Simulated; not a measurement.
# Simulated STM of Cl-GeGe-Cl chair, 3 layers, AA, part 3 of 3

Wanted: filled- and empty-state images of Cl-GeGe-Cl chair, 3 layers, AA.

Plane-wave DFT, r2SCAN-D4, built-in PAW (the session's first sound run).

So far. Step 2 (Relaxing the slab): The lattice constant a goes from 3.960 to 4.091 Å.

## Step 3: Images and spectra (continued)

Level of this step: plane-wave DFT, r2SCAN-D4, built-in PAW; Tersoff-Hamann images.

Table of local density of states 4 A over the top atom by energy, zero at the Fermi level of the run, which the smearing sets inside the gap; values in e/(Å³ eV):

| energy (eV) | mean over the cell | over Cl (atom 12) | over Ge (atom 11) |
| --- | --- | --- | --- |
| -2.90 | 4.7e-7 | 5.6e-7 | 5.6e-7 |
| -2.70 | 3.0e-7 | 3.1e-7 | 3.1e-7 |
| -2.30 | 1.5e-7 | 1.3e-7 | 1.3e-7 |
| -2.10 | 1.9e-7 | 1.7e-7 | 1.7e-7 |
| -1.70 | 1.5e-7 | 1.3e-7 | 1.3e-7 |
| -1.50 | 8.5e-8 | 7.1e-8 | 7.1e-8 |
| -1.30 | 7.0e-8 | 6.1e-8 | 6.1e-8 |
| -0.90 | 4.1e-8 | 4.1e-8 | 4.1e-8 |
| -0.70 | 4.9e-9 | 2.2e-9 | 2.2e-9 |
| -0.50 | 2.1e-9 | 4.1e-10 | 4.1e-10 |
| -0.10 | 0 | 0 | 0 |
| 0.10 | 0 | 0 | 0 |
| 0.50 | 0 | 0 | 0 |
| 0.70 | 7.4e-9 | 1.4e-8 | 1.4e-8 |
| 0.90 | 3.1e-9 | 6.0e-9 | 6.0e-9 |
| 1.30 | 5.0e-8 | 8.9e-8 | 8.9e-8 |
| 1.50 | 2.1e-7 | 3.4e-7 | 3.4e-7 |
| 1.70 | 5.6e-7 | 7.0e-7 | 7.0e-7 |
| 2.10 | 8.0e-6 | 9.7e-6 | 9.7e-6 |
| 2.30 | 1.0e-5 | 1.3e-5 | 1.3e-5 |
| 2.70 | 1.3e-5 | 2.0e-5 | 2.0e-5 |
| 2.90 | 1.0e-5 | 2.0e-5 | 2.0e-5 |

States from -2.5 to 0 eV. Planar mean of the window's density against height over the top atom:

| height over the top atom (Å) | planar mean of the window's density (e/Å³) |
| --- | --- |
| 1.50 | 7.4e-4 |
| 1.75 | 3.0e-4 |
| 2.00 | 1.3e-4 |
| 2.25 | 5.3e-5 |
| 2.50 | 2.3e-5 |
| 2.75 | 1.0e-5 |
| 3.00 | 4.4e-6 |
| 3.25 | 2.0e-6 |
| 3.50 | 8.8e-7 |
| 3.75 | 4.0e-7 |
| 4.00 | 1.8e-7 |
| 4.25 | 8.4e-8 |
| 4.50 | 3.9e-8 |
| 4.75 | 1.8e-8 |
| 5.00 | 8.5e-9 |
| 5.25 | 4.0e-9 |
| 5.50 | 1.9e-9 |
| 5.75 | 9.0e-10 |
| 6.00 | 4.2e-10 |
| 6.25 | 2.0e-10 |
| 6.50 | 9.6e-11 |
| 6.75 | 4.6e-11 |

Projected DOS per atom over height of the atomic layer and energy from the Fermi level. Layers: Cl Ge Ge Cl Cl Ge Ge Cl Cl Ge Ge Cl from below.

Values in states/eV, 22 rows by 12 columns, each cell a mean:
```
0.09 0.62 0.63 0.09 0.10 0.65 0.65 0.10 0.09 0.63 0.62 0.09
0.25 0.62 0.64 0.26 0.25 0.62 0.62 0.25 0.26 0.64 0.62 0.25
0.26 0.60 0.60 0.26 0.27 0.61 0.61 0.27 0.26 0.60 0.60 0.26
0.25 0.62 0.60 0.25 0.26 0.61 0.61 0.26 0.25 0.60 0.62 0.25
0.11 0.53 0.54 0.11 0.09 0.51 0.51 0.09 0.11 0.54 0.53 0.11
0.04 0.55 0.55 0.03 0.04 0.56 0.56 0.04 0.03 0.55 0.55 0.04
0.01 0.16 0.16 0.01 0.01 0.16 0.16 0.01 0.01 0.16 0.16 0.01
0.00 0.04 0.04 0.00 0.00 0.04 0.04 0.00 0.00 0.04 0.04 0.00
0.00 0.01 0.01 0.00 0.00 0.01 0.01 0.00 0.00 0.01 0.01 0.00
0.00 0.00 0.00 0.00 0.00 0.00 0.00 0.00 0.00 0.00 0.00 0.00
0.02 0.06 0.06 0.02 0.02 0.06 0.06 0.02 0.02 0.06 0.06 0.02
0.10 0.22 0.22 0.10 0.10 0.22 0.22 0.10 0.10 0.22 0.22 0.10
0.26 0.35 0.35 0.26 0.26 0.36 0.36 0.26 0.26 0.35 0.35 0.26
0.48 0.43 0.44 0.47 0.47 0.43 0.43 0.47 0.47 0.44 0.43 0.48
0.49 0.26 0.26 0.48 0.49 0.26 0.26 0.49 0.48 0.26 0.26 0.49
0.40 0.11 0.12 0.38 0.41 0.12 0.12 0.41 0.38 0.12 0.11 0.40
2.82 0.20 0.22 2.85 2.86 0.23 0.23 2.86 2.85 0.22 0.20 2.82
3.20 0.31 0.30 2.99 2.83 0.29 0.29 2.83 2.99 0.30 0.31 3.20
1.01 0.46 0.44 1.11 1.25 0.44 0.44 1.25 1.11 0.44 0.46 1.01
0.75 0.58 0.59 0.78 0.84 0.61 0.61 0.84 0.78 0.59 0.58 0.75
1.49 0.83 0.81 1.35 1.15 0.72 0.72 1.15 1.35 0.81 0.83 1.49
1.04 0.89 0.90 1.20 1.28 0.93 0.93 1.28 1.20 0.90 0.89 1.04
```
Columns: height of the atomic layer (Å) from 8.5 to 29.1 (not evenly spaced); rows upwards: energy from the Fermi level (eV) from -4.97 to 3.92.

Band density in the ca plane at fractional y = 0.333, with atoms of Cl and Ge within 0.2 Å of it.

Ten steps, logarithmic in the rise over the least value, from '0' (0.00 × 1e-2 Å⁻³) to '9' (2.08 × 1e-2 Å⁻³), each cell a mean:
```
00000000000000012467632689997521233212467641
00000000000000013689852689997520011112589962
00000000000000002589851479876310000001479861
00000000000000001356530169754310000000246540
00000000000000003689851578876420000002589961
00000000000000013689852689997520111112579861
00000000000000002466532689997521333212356641
00000000000000001233212578987522454321233311
00000000000000000000002467887413565421000001
00000000000000000011002467887512565421011101
00000000000000001234312578987522454321234321
```
Columns run along c (16.0 Å, from fractional 0.04 to 0.47 of the cell), rows up along a (4.1 Å). Atoms in or near the plane, at fractional coordinates: Cl at (0.23, 0.67), Ge at (0.28, 0.67), Cl at (0.43, 0.67).

Band density in the ca plane at fractional y = 0.333, with atoms of Cl and Ge within 0.2 Å of it.

Values in units of 1e-2 Å⁻³, 6 rows by 16 columns, each cell a mean:
```
0.0 0.0 0.0 0.0 0.0 0.1 1.7 2.2 1.0 4.5 1.4 0.1 0.2 0.1 2.5 1.2
0.0 0.0 0.0 0.0 0.0 0.0 1.6 2.3 0.4 2.6 0.6 0.0 0.0 0.1 2.5 1.2
0.0 0.0 0.0 0.0 0.0 0.0 2.3 3.4 0.6 2.9 0.9 0.0 0.0 0.1 3.6 1.8
0.0 0.0 0.0 0.0 0.0 0.0 1.0 1.3 0.9 4.4 1.5 0.1 0.3 0.1 1.4 0.7
0.0 0.0 0.0 0.0 0.0 0.0 0.1 0.1 0.5 2.5 1.2 0.4 0.9 0.1 0.1 0.1
0.0 0.0 0.0 0.0 0.0 0.0 0.2 0.2 0.5 2.9 1.3 0.3 0.7 0.1 0.2 0.1
```
Columns run along c (16.0 Å, from fractional 0.04 to 0.47 of the cell), rows up along a (4.1 Å). Atoms in or near the plane, at fractional coordinates: Cl at (0.23, 0.67), Ge at (0.28, 0.67), Cl at (0.43, 0.67).

Band density in the ca plane at fractional y = 0.333, with atoms of Cl and Ge within 0.2 Å of it.

Values in units of 1e-2 Å⁻³, 6 rows by 16 columns, each cell a mean:
```
 0.0  0.0  0.0  0.0  0.0  0.1  4.3  6.3  1.6  7.6  2.4  0.2  0.5  0.4  6.7  3.8
 0.0  0.0  0.0  0.0  0.0  0.1  4.2  6.6  0.8  4.2  1.6  0.1  0.1  0.3  7.0  4.3
 0.0  0.0  0.0  0.0  0.0  0.1  6.0  9.5  1.1  5.0  1.9  0.1  0.1  0.4 10.0  5.9
 0.0  0.0  0.0  0.0  0.0  0.1  2.7  3.6  1.5  7.4  2.5  0.4  0.8  0.4  4.0  2.2
 0.0  0.0  0.0  0.0  0.0  0.0  0.3  0.2  0.8  4.6  2.1  1.2  2.3  0.3  0.3  0.2
 0.0  0.0  0.0  0.0  0.0  0.0  0.5  0.5  0.9  5.2  2.2  1.0  1.9  0.3  0.7  0.3
```
Columns run along c (16.0 Å, from fractional 0.04 to 0.47 of the cell), rows up along a (4.1 Å). Atoms in or near the plane, at fractional coordinates: Cl at (0.23, 0.67), Ge at (0.28, 0.67), Cl at (0.43, 0.67).

Over the biases and setpoints the corrugation runs from 0.20 to 0.66 Å.

## Step 4: A changed input

A run with a changed input: it repeats the earlier run that gave the images with kpoints.mp_grid.grid from [18, 18, 1] to [5, 5, 1]; its output block differs too.

The input, input.yaml:

```yaml
crystal:
  lattice:
    - [4.0912617012, 0.0, 0.0]
    - [-2.0456308506, 3.5431365667, 0.0]
    - [0.0, 0.0, 37.6485712741]
  atoms:
    - { symbol: Cl, position: [0.6666666667, 0.3333333333, 0.2257721797] }
    - { symbol: Ge, position: [0.6666666667, 0.3333333333, 0.2831296069] }
    - { symbol: Ge, position: [0.3333333333, 0.6666666667, 0.3014926074] }
    - { symbol: Cl, position: [0.3333333333, 0.6666666667, 0.3588619956] }
    - { symbol: Cl, position: [0.6666666667, 0.3333333333, 0.4334577943] }
    - { symbol: Ge, position: [0.6666666667, 0.3333333333, 0.490827362] }
    - { symbol: Ge, position: [0.3333333333, 0.6666666667, 0.509172638] }
    - { symbol: Cl, position: [0.3333333333, 0.6666666667, 0.5665422057] }
    - { symbol: Cl, position: [0.6666666667, 0.3333333333, 0.6411380044] }
    - { symbol: Ge, position: [0.6666666667, 0.3333333333, 0.6985073926] }
    - { symbol: Ge, position: [0.3333333333, 0.6666666667, 0.7168703931] }
    - { symbol: Cl, position: [0.3333333333, 0.6666666667, 0.7742278203] }
kpoints:
  mp_grid: { grid: [5, 5, 1] }
hamiltonian:
  xc: r2scan
  dispersion: d4
scf:
  occupations: { method: fermi_dirac, width: 0.05 }
  convergence: { dr2_threshold: 1.0e-09 }
  n_extra_bands: 20
efield:
  axis: 3
  dipole_correction: true
  ramp_position: 0.97
  ramp_width: 0.06
output:
  band_densities: [{ e_range: [-1.5, 0] }, { e_range: [0, 1.5] }]
  write_potential: true
  write_density: true
  volumetric_format: npy
```

Started as:

```sh
$ dft run input.yaml --threads 4 --pin off --max-ram 12288MiB --backend cpu --events-out ev --progress --plain --runs-dir out
```

Numbers of over 12 decimals in the logs are rounded to 6 here.

Log:

```text
[...]
Crystal: 12 atoms, lattice volume = 545.750 Å³
Basis set: ecut = 500 eV, 13895 PW (Γ), exchange–correlation on 120×120×1152 points (64 copies of the dense FFT grid, shifted against one another)
Bands: 83, of which v1, the nominal top of the filled ones, is band 63 counted from 1 (62 counted from 0)
Symmetry: 6 space group operations
k-points: 5 of 25 (time reversal used)
[...]
SCF iter   1: F=—  HF=-32326.891616 eV  |F-HF|=—  |Δ(HF+E_count)|=         —  Δρ=5.30e-3  dr2=9.40e-2  dr2_τ=7.70e-2  ethr=1.77e-3  p=0.000 e·Å  D=1.30e-13 V/Å  ΔV_dip=-0.00 eV  dr2_dipole=3.42e-9  V_vac-E_F(+/−)=6.29/6.29 eV  ⟨swp⟩=7.0  Hψ=1799  notcnv=0  defer=6
[...]
SCF iter  13: F=-32326.958739 eV  HF=-32326.958739 eV  |F-HF|=2.73e-10  |Δ(HF+E_count)|=  7.64e-11  Δρ=6.55e-8  dr2=1.05e-10  dr2_τ=1.86e-12  ethr=1.00e-12  p=0.000 e·Å  D=9.78e-7 V/Å  ΔV_dip=-0.00 eV  dr2_dipole=5.37e-11  V_vac-E_F(+/−)=5.99/5.99 eV  ⟨swp⟩=3.8  Hψ=951  notcnv=0
SCF 1 converged in 13 iterations: F = -32326.958739 eV  dr2 = 1.05e-10
[...]
SCF converged after 13 iterations
[...]
Free energy (F): -32326.958739 eV
[...]
Internal energy: -32326.958366 eV  (E = F + TS)
E sigma→0 (E₀):  -32326.958552 eV
Entropy (-TS):   -0.000373 eV (-0.031 meV/atom)
Fermi energy:    -0.081445 eV
Dipole field:    D = -0.000005 V/Å  (p = -0.000015 e·Å, saw-weighted, corrected)
Work function:   Φ+ = 5.9900 eV   Φ− = 5.9898 eV
[...]
--- Band table (eV; the first three rows and the last of 5) ---
  k-point 0: bands = [... 59 lower, -0.4264, -0.4264, -0.4066, -0.4066, 0.2241, 0.2289, 0.2294, 1.7573, ... 16 higher]
  k-point 1: bands = [... 59 lower, -2.1572, -0.9523, -0.9088, -0.8721, 1.7723, 1.7847, 1.7907, 2.2039, ... 16 higher]
  k-point 2: bands = [... 59 lower, -2.8811, -1.4487, -1.3781, -1.3167, 1.3293, 1.3704, 1.4047, 2.9704, ... 16 higher]
  k-point 4: bands = [... 59 lower, -2.9332, -2.2085, -2.1011, -2.0050, 3.1571, 3.2764, 3.3969, 3.7277, ... 16 higher]
--- Band densities, each state counted as filled ---
  window                                       electrons  max residual (eV)  cut levels
  e_range: [-1.5, 0]                            3.360000             2.9e-6           0
  e_range: [0, 1.5]                             1.680000             1.8e-5           0
```

Wall time 23 s (4 threads of Arm Neoverse V2, shared host); peak memory 2.1 GiB; 92 s of CPU time.

| quantity | this run | earlier run | difference |
| --- | --- | --- | --- |
| decay constant at -1.5 V (Å⁻¹) | 2.097 | 1.527 | 0.57 |
| decay constant at +1.5 V (Å⁻¹) | 1.317 | 1.316 | 5.0e-4 |
| corrugation at +1.5 V, setpoint from 3.5 Å (Å) | 0.5176 | 0.5065 | 0.011 |

What moves beyond 0.01 in its unit (for the dipole 0.5 % and 5e-5 e·Å, for corrugations under 0.1 Å a tenth of their size): decay constant at -1.5 V (+0.57 Å⁻¹) and corrugation at +1.5 V, setpoint from 3.5 Å (+0.0111 Å).

The change shows in the results, which are not taken further.

## Step 5: The same run with other settings

Another changed input: it repeats the earlier run that gave the images with efield.dipole_correction from true to false, efield.amplitude to 0.1 and efield.ramp_width from 0.06 to 0.15; its output block differs too.

input.yaml: that of step 4 with these lines changed.

```diff
@@ -19,3 +19,3 @@
 kpoints:
-  mp_grid: { grid: [5, 5, 1] }
+  mp_grid: { grid: [18, 18, 1] }
 hamiltonian:
@@ -29,5 +29,6 @@
   axis: 3
-  dipole_correction: true
+  dipole_correction: false
   ramp_position: 0.97
-  ramp_width: 0.06
+  ramp_width: 0.15
+  amplitude: 0.1
 output:
```

Log:

```text
[...]
Crystal: 12 atoms, lattice volume = 545.750 Å³
Basis set: ecut = 500 eV, 13895 PW (Γ), exchange–correlation on 120×120×1152 points (64 copies of the dense FFT grid, shifted against one another)
Bands: 83, of which v1, the nominal top of the filled ones, is band 63 counted from 1 (62 counted from 0)
Symmetry: 6 space group operations
k-points: 37 of 324 (time reversal used)
[...]
SCF iter   1: F=—  HF=-32327.103968 eV  |F-HF|=—  |Δ(HF+E_count)|=         —  Δρ=5.20e-3  dr2=4.09e-1  dr2_τ=7.70e-2  ethr=1.77e-3  p=-0.001 e·Å  V_vac-E_F(+/−)=7.62/4.48 eV  ⟨swp⟩=6.5  Hψ=12979  notcnv=0  defer=169
[...]
SCF iter  14: F=-32327.123529 eV  HF=-32327.123529 eV  |F-HF|=2.29e-10  |Δ(HF+E_count)|=  1.56e-10  Δρ=8.38e-8  dr2=3.22e-10  dr2_τ=2.66e-12  ethr=1.00e-12  p=0.279 e·Å  V_vac-E_F(+/−)=7.49/4.93 eV  ⟨swp⟩=4.1  Hψ=7426  notcnv=0
WARN: efield: at this solve's end the planar-averaged density reaches 4.39e-5 e/Å³ inside the ramp window [0.9434, 0.1466] (bound 1e-5 e/Å³); the window's nearer edge stands 2.98 Å from this solve's nearest atom along the axis. Its free energy, forces, stress, dipole, levels and responses can be off, and this figure does not tell by how much. A short vacuum, a low `basis.ecutwfc` or `basis.ecutrho_ratio` and negative occupations (`scf.occupations.method`) can put density there. See the manual's quickstart, § The vacuum guard
SCF 1 converged in 14 iterations: F = -32327.123529 eV  dr2 = 3.22e-10
[...]
SCF converged after 14 iterations
[...]
Free energy (F): -32327.123529 eV
[...]
Internal energy: -32327.122524 eV  (E = F + TS)
E sigma→0 (E₀):  -32327.123026 eV
Entropy (-TS):   -0.001005 eV (-0.084 meV/atom)
Fermi energy:    -0.204914 eV
Dipole field:    D = 0.092607 V/Å  (p = 0.279304 e·Å, saw-weighted)
Work function:   not extracted (applied field tilts the vacuum); planar V_es + V_field profile in the machine report
[...]
Vacuum region:   at the solve's end the planar-averaged density reaches 4.39e-5 e/Å³ inside the ramp window [0.9434, 0.1466] (bound 1e-5 e/Å³)
[...]
--- Band table (eV; the first three rows and the last of 37) ---
  k-point 0: bands = [... 59 lower, -0.6055, -0.6055, -0.2916, -0.2916, -0.2490, 0.0492, 0.3593, 1.4383, ... 16 higher]
  k-point 1: bands = [... 59 lower, -0.9602, -0.7672, -0.6591, -0.3449, 0.2566, 0.5545, 0.8655, 1.4814, ... 16 higher]
  k-point 2: bands = [... 59 lower, -1.3610, -1.0998, -0.7981, -0.4832, 0.8877, 1.1833, 1.4942, 1.6026, ... 16 higher]
  k-point 36: bands = [... 59 lower, -2.8399, -2.8260, -2.4932, -2.1566, 3.2596, 3.2836, 3.5902, 3.6236, ... 16 higher]
--- Band densities, each state counted as filled ---
  window                                       electrons  max residual (eV)  cut levels
  e_range: [-1.5, 0]                            3.376543             5.3e-7           0
  e_range: [0, 1.5]                             0.901235             1.6e-4           0
```

It took 2.6 min on 4 threads; peak memory 3.5 GiB; 10 min of CPU time.

| quantity | this run | earlier run | difference |
| --- | --- | --- | --- |
| dipole along the normal (e·Å) | 0.2793 | 3.93e-6 | 0.28 |
| decay constant at -1.5 V (Å⁻¹) | 1.618 | 1.527 | 0.091 |
| corrugation at -1.5 V, setpoint from 3.5 Å (Å) | 0.3101 | 0.3143 | -0.0042 |
| decay constant at +1.5 V (Å⁻¹) | 1.310 | 1.316 | -0.0061 |
| corrugation at +1.5 V, setpoint from 3.5 Å (Å) | 0.6437 | 0.5065 | 0.14 |

The applied field differs between the two, so the dipoles differ in any case.

With the dipole correction off, the periodic images add a field of their own to the typed one.

Besides the dipole, what moves beyond 0.01 in its unit (for the dipole 0.5 % and 5e-5 e·Å, for corrugations under 0.1 Å a tenth of their size): corrugation at +1.5 V, setpoint from 3.5 Å (+0.137 Å) and decay constant at -1.5 V (+0.0911 Å⁻¹).

With the ramp this near the atoms the program warns of density in it; these numbers are not the system's.

## Step 6: Outcome

* filled states, sample bias -1 V, setpoint the mean density at 3.5 Å: corrugation 0.32 Å, highest 1.1 Å off the nearest upper atom (Cl)
* filled states, sample bias -1.5 V, setpoint the mean density at 3.5 Å: corrugation 0.31 Å, highest 1.2 Å off the nearest upper atom (Cl)
* filled states, sample bias -2.5 V, setpoint the mean density at 3.5 Å: corrugation 0.20 Å, highest 1.4 Å off the nearest upper atom (Cl)
* empty states, sample bias +1 V, setpoint the mean density at 3.5 Å: corrugation 0.66 Å, highest over Cl
* empty states, sample bias +1.5 V, setpoint the mean density at 3.5 Å: corrugation 0.51 Å, highest over Cl
* empty states, sample bias +2.5 V, setpoint the mean density at 3.5 Å: corrugation 0.28 Å, highest over Cl

In words: The bright spots lie over a point to the side of Cl or, by bias and height, over a site between the upper atoms in the filled states and over Cl in the empty states, with corrugations from 0.20 to 0.66 Å. Between 3 and 5 Å the density falls as exp(−2κz) with κ from 1.03 to 1.56 Å⁻¹, so the current drops by a factor of 7.8 to 23 per ångström. Biases count from the Fermi level of the run, which lies in the gap, so windows that don't reach a band edge give no image. The Tersoff-Hamann model takes an s-wave tip and leaves out forces between tip and sample. Spin-orbit coupling is left out.

[Logs are printed without paths, hosts, clocks, repeated set-up lines and the standing remarks that a program may print on its own settings, such as how far it seeks lower states.]

[Hosts, paths, dates, database ids (printed as entryN), source tags and the programs' standing remarks are cut or masked in the printed files.]
